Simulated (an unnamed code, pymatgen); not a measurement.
**What cell gives these lines?**

Radiation: neutrons of λ = 1.594 Å. One phase. It contains Os, Li and H.

Calculated pattern (pymatgen): kinematic powder neutron diffraction, constant wavelength, bound coherent scattering lengths of natural elements, Lorentz factor 1/(sin² θ cos θ), nuclear scattering alone, no thermal factor. Listed are lines of intensity 0.5 or more between 5° and 80°.

2θ in degrees (relative intensity): 21.063 (38), 34.576 (100), 40.838 (87), 42.882 (3.2), 49.703 (5.0), 54.554 (27), 56.211 (86), 66.503 (4.9), 67.697 (6.3), 72.932 (2.9), 76.898 (16), 77.169 (33)

Find the lattice, the cell and the symmetry.

A cell with tetragonal axes accounts for every line: 1/d² = (h² + k²)/a² + l²/c². Least squares over the listed lines gives 1/a² = 0.139029 and 1/c² = 0.052590 Å⁻².

| 2θ (°) | 1/d² obs | hkl | 1/d² calc |
| --- | --- | --- | --- |
| 21.063 | 0.05259 | 001 | 0.05259 |
| 34.576 | 0.13903 | 100 | 0.13903 |
| 40.838 | 0.19162 | 101 | 0.19162 |
| 42.882 | 0.21036 | 002 | 0.21036 |
| 49.703 | 0.27806 | 110 | 0.27806 |
| 54.554 | 0.33065 | 111 | 0.33065 |
| 56.211 | 0.34938 | 102 | 0.34939 |
| 66.503 | 0.47331 | 003 | 0.47331 |
| 67.697 | 0.48842 | 112 | 0.48842 |
| 72.932 | 0.55611 | 200 | 0.55612 |
| 76.898 | 0.60871 | 201 | 0.60871 |
| 77.169 | 0.61234 | 103 | 0.61234 |

Cell: a = 2.6819 Å, c = 4.3606 Å; volume 31.4 Å³.

In the true structure no condition holds for general hkl: the lattice is primitive. The space group sets no further condition on zones or rows. Absences alone leave P4, P-4, P4/m, P422, P4mm, P-42m, P-4m2 and P4/mmm; intensities must choose among them.

The lines alone don't give the cell's content. In the model, 1 formula unit of LiHOs fills the cell, 10.5 Å³ a site, density 10.49 g/cm³.

The structure behind the pattern is LiHOs in P4/mmm (no. 123):

| site | atom | x | y | z |
| --- | --- | --- | --- | --- |
| 1a | Os | 0 | 0 | 0 |
| 1d | Li | 1/2 | 1/2 | 1/2 |
| 1c | H | 1/2 | 1/2 | 0 |

The structure is made up (other elements in a known structure type) and was relaxed with DFT (PBE) in that symmetry; it need not be stable.

Run times and hardware (LiHOs), all on 4 threads of Arm Neoverse V2, shared host:

| program | run | level | atoms | k-mesh | cutoff | wall time |
| --- | --- | --- | --- | --- | --- | --- |
| pymatgen | neutron powder pattern | – | – | – | – | 1.6 s |
| unnamed code | cell relaxation | PBE | 3 | 10×10×7 | 420 eV | 4.8 s |

[A formula made up here can match a known compound.]
